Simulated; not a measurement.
# Calculated records

### Structural relaxation of AlP(100) slab, H on both faces (72 atoms)

The cell holds 72 atoms: 18 Al, 18 P and 36 H. Its edges and angles: a = 11.589 Å, b = 11.589 Å, c = 15.829 Å, α = 90.0°, β = 90.0°, γ = 90.0°. It derives from AlP (zinc-blende). zinc-blende AlP (a = 5.463 A), (100) slab of 4 atomic planes, 3 x 3 surface cells, H on the broken bonds of both faces, 10 A of vacuum; displaced by a Gaussian of 0.02 A; then relaxed. Regions: slab, 36 atoms (18 Al and 18 P); hydrogen, 36 atoms (36 H). Vacuum lies along c.

- method: Kohn-Sham DFT, PBE, PAW (set soft_1), plane waves
- program: unnamed code
- settings of one run: cutoff 420 eV, 1×1×1 k-mesh, Gaussian occupations, smearing width 0.05 eV, threads 4, repeats 1×1×1, PAW set soft 1
- cost: 3 runs, 3.2 min in all on 4 threads of Arm Neoverse V2, shared host (the runs of this entry)
- notes: One k-point samples the zone, so gaps and level spacings can miss the band edges. The program’s warnings: xc potential rough in thin density. Only the Γ point is sampled, in a cell whose shortest periodic width is 12 Å.
- energy change in the relaxation: -165.1 meV/atom
- r.m.s. displacement: 1.03 Å
- largest displacement: 2.704 Å
- free energy per atom: -331.3187 eV/atom
- r.m.s. force component: 0.00959 eV/Å
- spacing of highest filled and lowest empty level: 2.301 eV
- wall time of the 3 DFT runs: 3.2 min

Relaxation lowers the energy by 165 meV/atom and moves atoms by 1.0 Å r.m.s.; the r.m.s. force component goes from 0.52 to 0.0096 eV/Å. By the final cutoffs 3 of 90 bonded pairs parted and 7 joined. First to last step the energy falls by 11.890 eV; the largest move, 2.70 Å, is that of H48.

[Hosts, paths, dates, database ids (printed as entryN), source tags and the programs' standing remarks are cut or masked in the printed files.]
